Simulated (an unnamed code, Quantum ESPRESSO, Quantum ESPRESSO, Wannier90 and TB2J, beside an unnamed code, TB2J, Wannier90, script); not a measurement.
**1 ML Fe on Re(0001), fcc site, 1 substrate layers: exchange couplings from Wannier functions**

How far can couplings from a Wannier model of 1 ML Fe on Re(0001), fcc site, 1 substrate layers be trusted?

Main program and level: Quantum ESPRESSO, Wannier90 and TB2J, beside the unnamed code; PBEsol, plane waves, collinear spins.

This account leaves out most program logs.

In doubt: couplings from runs with rigid moments are approximate, which would bear on exchange couplings and what follows from them.

## 1. Starting point

The cell holds 2 atoms: 1 Re and 1 Fe. Its edges and angles: a = 2.761 Å, b = 2.761 Å, c = 16.105 Å, α = 90.0°, β = 90.0°, γ = 120.0°. pseudomorphic film on a typed substrate lattice, hard-sphere layer spacings, unrelaxed, 14 A of vacuum. Vacuum lies along c.

 

## 2. Collinear state

Isotropic couplings come from the two spin channels of a collinear state, so this run has no spin–orbit coupling. It also sets the energy scale for the windows.

Starting order: parallel moments.

The input, scf.in:

```
&control
  calculation = 'scf', prefix = 'w', outdir = './tmp', pseudo_dir = './pseudo'
/
&system
  ibrav = 0, nat = 2, ntyp = 2
  ecutwfc = 77
  occupations = 'smearing', smearing = 'fd', degauss = 0.003675
  nbnd = 29
  nspin = 2
  starting_magnetization(2) = 0.262
/
&electrons
  conv_thr = 1e-09, mixing_beta = 0.4, mixing_mode = 'plain', electron_maxstep = 100
/
CELL_PARAMETERS angstrom
 2.76080000 0.00000000 0.00000000
 -1.38040000 2.39092300 0.00000000
 0.00000000 0.00000000 16.10500400
ATOMIC_SPECIES
 Re 1.0 Re.upf
 Fe 1.0 Fe.upf
ATOMIC_POSITIONS crystal
 Re 0.00000000 0.00000000 0.43464800
 Fe 0.66666700 0.33333300 0.56535200
K_POINTS automatic
 9 9 1 0 0 0
```

Started as:

```sh
> OMP_NUM_THREADS=1 mpirun -n 2 pw.x -nk 2 -in scf.in > scf.out
```

This step gave:

* Fermi energy: 1.874 eV
* magnetization: 2.31 μB
* absolute magnetization: 3.06 μB

Spin moment in the sphere by atom:

| atom | spin moment in the sphere (μB) |
| --- | --- |
| Re1 | -0.26 |
| Fe2 | 2.62 |

The run ends ferromagnetic, in the typed pattern.

## 3. States on the Wannier mesh

This interface needs every point of a uniform mesh, without symmetry, and many empty states for the outer window.

The input, nscf.in:

```
&control
  calculation = 'nscf', prefix = 'w', outdir = './tmp', pseudo_dir = './pseudo', verbosity = 'low'
/
&system
  ibrav = 0, nat = 2, ntyp = 2
  ecutwfc = 77
  occupations = 'smearing', smearing = 'fd', degauss = 0.003675
  nbnd = 89
  nspin = 2
  starting_magnetization(2) = 0.262
  nosym = .true., noinv = .true.
/
&electrons
  conv_thr = 1e-09, mixing_beta = 0.4, mixing_mode = 'plain', electron_maxstep = 100, diago_full_acc = .true.
/
CELL_PARAMETERS angstrom
 2.76080000 0.00000000 0.00000000
 -1.38040000 2.39092300 0.00000000
 0.00000000 0.00000000 16.10500400
ATOMIC_SPECIES
 Re 1.0 Re.upf
 Fe 1.0 Fe.upf
ATOMIC_POSITIONS crystal
 Re 0.00000000 0.00000000 0.43464800
 Fe 0.66666700 0.33333300 0.56535200
K_POINTS crystal
36
 0.0000000000 0.0000000000 0.0000000000 0.02777778
 0.0000000000 0.1666666667 0.0000000000 0.02777778
 0.0000000000 0.3333333333 0.0000000000 0.02777778
 ... (the rest of the uniform mesh)
```

Started as:

```sh
> OMP_NUM_THREADS=1 mpirun -n 2 pw.x -nk 2 -in nscf.in > nscf.out
```

## 4. The interface to Wannier90, spin up

Overlaps and projections are written for Wannier90; the same call with spin_component = 'down' serves the other channel.

The input, pw2wan.in:

```
&inputpp
  outdir = './tmp', prefix = 'w', seedname = 'w_up'
  write_mmn = .true., write_amn = .true., spin_component = 'up'
/
```

Started as:

```sh
> OMP_NUM_THREADS=1 mpirun -n 2 pw2wannier90.x -in pw2wan.in > pw2wannier90_up.out
```

## 5. Wannier90, spin up

The subspace is chosen for smoothness across the zone with the frozen states kept; with no localisation steps the functions are the projections of the trial orbitals on that subspace.

The input, w_up.win:

```
num_wann = 18
num_bands = 81
exclude_bands = 1-8
dis_win_max = 41.86
dis_froz_max = 4.87
dis_num_iter = 100
dis_conv_tol = 1e-7
dis_mix_ratio = 0.8
num_iter = 0
conv_tol = 1e-6
conv_window = 4
num_print_cycles = 50
guiding_centres = true
write_hr = true
write_xyz = true
begin projections
f=0.000000,0.000000,0.434648:s;p;d
f=0.666667,0.333333,0.565352:s;p;d
end projections
begin unit_cell_cart
ang
 2.76080000 0.00000000 0.00000000
 -1.38040000 2.39092300 0.00000000
 0.00000000 0.00000000 16.10500400
end unit_cell_cart
begin atoms_frac
Re 0.00000000 0.00000000 0.43464800
Fe 0.66666700 0.33333300 0.56535200
end atoms_frac
mp_grid = 6 6 1
begin kpoints
 0.0000000000 0.0000000000 0.0000000000
 0.0000000000 0.1666666667 0.0000000000
 0.0000000000 0.3333333333 0.0000000000
 ... (the rest of the uniform mesh)
end kpoints
```

Started as:

```sh
> OMP_NUM_THREADS=1 mpirun -n 2 wannier90.x w_up > wannier90_up.out
```

Wannier90's subspace iteration was stopped at its cap, which is common practice; the check of the interpolation is the first test of the model.

Numbers from this step:

* gauge-invariant spread: 14.43 Å²
* diagonal spread: 0.02413 Å²
* off-diagonal spread: 10.74 Å²
* total spread: 25.19 Å²

Interpolated by postw90 (geninterp) along a path through the zone, the model misses the run's bands near the Fermi energy by 9.4 meV r.m.s. (61 meV at most).

## 6. Wannier90, spin down

w_dn.win is the same file as w_up.win; the overlaps are those of the other spin channel.

Started as:

```sh
> OMP_NUM_THREADS=1 mpirun -n 2 wannier90.x w_dn > wannier90_dn.out
```

Wannier90's subspace iteration was stopped at its cap, which is common practice; the check of the interpolation is the first test of the model.

Numbers from this step:

* gauge-invariant spread: 14.72 Å²
* diagonal spread: 0.02895 Å²
* off-diagonal spread: 10.92 Å²
* total spread: 25.67 Å²

Interpolated by postw90 (geninterp) along a path through the zone, the model misses the run's bands near the Fermi energy by 5.1 meV r.m.s. (25 meV at most).

## 7. Couplings by TB2J, mesh 9×9×1

TB2J builds Green's functions from the two spin models and rotates the on-site exchange splitting of each magnetic atom.

Started as:

```sh
> OMP_NUM_THREADS=1 wann2J.py --posfile POSCAR --efermi 1.8736 --kmesh 9 9 1 --elements Fe --prefix_up w_up --prefix_down w_dn --emin -9.0 --nz 60 --rcut 8 --np 1 --output_path TB2J_results > tb2j.out
```

exchange.out, its first lines:

```text
==========================================================================================
Information:
Exchange parameters generated by TB2J 0.9.22
 Input from collinear Wannier90 data.
 Tight binding data from ./.
 Prefix of wannier function files:w_up and w_dn.
Warning: Please check if the noise level of Wannier function Hamiltonian to make sure it is much smaller than the exchange values.

Wannier90 WS interpolation: global ndegen Wigner-Seitz weights (scheme 1).

==========================================================================================
Cell (Angstrom):
2.76080000  0.00000000  0.00000000
-1.38040000  2.39092300  0.00000000
0.00000000  0.00000000  16.10500400

==========================================================================================
Atoms:
(Note: charge and magmoms only count the wannier functions.)
Atom number        x             y             z       w_charge  w_magmom
Re1             0.00000000    0.00000000    7.00000778    6.8170   -0.2459
Fe1             1.38040138    0.79697354    9.10499622    8.1951    2.5681
Total                                                    15.0121    2.3222

==========================================================================================
Orbitals used in decomposition:
The name of the orbitals for the decomposition:
Fe1 : ['orb_1', 'orb_2', 'orb_3', 'orb_4', 'orb_5', 'orb_6', 'orb_7', 'orb_8', 'orb_9']

==========================================================================================
Exchange:
    i      j          R        J_iso(meV)          vector          distance(A)
----------------------------------------------------------------------------------------
   Fe1   Fe1   ( -1,   0,   0) -15.1641   (-2.761,  0.000,  0.000)  2.761
J_iso: -15.1641
Combined J tensor (meV) [J = Jiso*I + DMI_antisymmetric + Jani_symmetric]:
[[-15.164   0.      0.   ]
 [  0.    -15.164   0.   ]
 [  0.      0.    -15.164]]
----------------------------------------------------------------------------------------
   Fe1   Fe1   (  1,   0,   0) -15.1641   ( 2.761,  0.000,  0.000)  2.761
J_iso: -15.1641
Combined J tensor (meV) [J = Jiso*I + DMI_antisymmetric + Jani_symmetric]:
[[-15.164   0.      0.   ]
 [  0.    -15.164   0.   ]
 [  0.      0.    -15.164]]
----------------------------------------------------------------------------------------
   Fe1   Fe1   ( -1,  -1,   0) -15.2547   (-1.380, -2.391,  0.000)  2.761
J_iso: -15.2547
Combined J tensor (meV) [J = Jiso*I + DMI_antisymmetric + Jani_symmetric]:
[[-15.255   0.      0.   ]
 [  0.    -15.255   0.   ]
 [  0.      0.    -15.255]]
----------------------------------------------------------------------------------------
   Fe1   Fe1   (  0,  -1,   0) -15.6538   ( 1.380, -2.391,  0.000)  2.761
J_iso: -15.6538
Combined J tensor (meV) [J = Jiso*I + DMI_antisymmetric + Jani_symmetric]:
[[-15.654   0.      0.   ]
 [  0.    -15.654   0.   ]
 [  0.      0.    -15.654]]
```

## 8. The force theorem without a model

The same theorem can be summed over the plane-wave states with the whole exchange field, which needs no model and serves as the reference.

The input, input.yaml:

```yaml
crystal:
  lattice:
    - [2.7608, 0.0, 0.0]
    - [-1.3804, 2.390923, 0.0]
    - [0.0, 0.0, 16.105004]
  atoms:
    - { symbol: Re, position: [0.0, 0.0, 0.434648] }
    - { symbol: Fe, position: [0.666667, 0.333333, 0.565352], spin: 2.8 }
magnetization:
  spin_polarized: true
kpoints:
  mp_grid: { grid: [9, 9, 1] }
scf:
  occupations: { method: fermi_dirac, width: 0.1 }
  max_iter: 120
hamiltonian:
  xc: pbesol
output:
  eigenstates:
    nscf_kmesh: { grid: [11, 11, 1] }
    top_band: c46
    exchange_couplings: { magnetic: [{ species: Fe }], moments: rigid }
```

Started as:

```sh
> dft run input.yaml --threads 2 --pin off --max-ram 5120MiB --backend cpu --events-out ev --progress --plain --runs-dir out
```

Run time: 14 s. Hardware: 2 threads; peak memory 0.43 GiB; 28 s of CPU time.

Both sets by shell (meV; means, or a range where the pairs of a shell differ clearly):

| pair | distance (Å) | pairs | TB2J | without a model |
| --- | --- | --- | --- | --- |
| Fe-Fe | 2.761 | 6 | -15.4 | -17.8 |
| Fe-Fe | 4.782 | 6 | 0.816 to 1.04 | 1.49 |
| Fe-Fe | 5.522 | 6 | -1.55 | -0.331 |

## 9. Summary of results

```
J of Fe-Fe at 2.761 Å, TB2J (E = −Σ J e·e, ordered pairs) : -15.4 meV
J of Fe-Fe at 2.761 Å, without a model                    : -17.8 meV
r.m.s. difference over the listed pairs                   : 15 % of the reference
```

What this shows: For the strongest shell of the reference, Fe-Fe at 2.761 Å, TB2J gives -15.4 meV and the sum without a model -17.8 meV; over all listed pairs the two differ by 15 % of the reference (r.m.s.). That is under the 25 % taken as the bar, though single shells miss by more. TB2J takes the on-site part of the exchange splitting and leaves out spin-dependent hoppings, so its couplings hang on the Wannier functions. The reference is free of that choice, but its convergence in the mesh wasn't tested. Potentials (norm-conserving and PAW), meshes and smearings (0.05 and 0.1 eV) differ too, and the largest site moments are 2.62 and 2.49 μB. Summed over the listed shells with the signs of this state, the reference couplings are negative, so they speak against it. Re carries a moment too, and its couplings are in neither set. Both rotate rigid moments at a frozen potential, which can miss size and sign. The typed state was kept; it was not shown to be the lowest, and a real sample may order otherwise.

[Logs and program files are shortened in this print: banners, set-up blocks, solver, clock and traceback lines can be left out without a mark of their own.]

[Logs are printed without paths, hosts, clocks, repeated set-up lines and the standing remarks that a program may print on its own settings, such as how far it seeks lower states.]

[Hosts, paths, dates, database ids (printed as entryN), source tags and the programs' standing remarks are cut or masked in the printed files.]

[Where a cell is said to come from a database of computed structures, the database is the Materials Project.]

[Lattice constants of own cells that a recipe calls measured were typed without a cited source.]

[This study's Quantum ESPRESSO runs used version 7.5.]
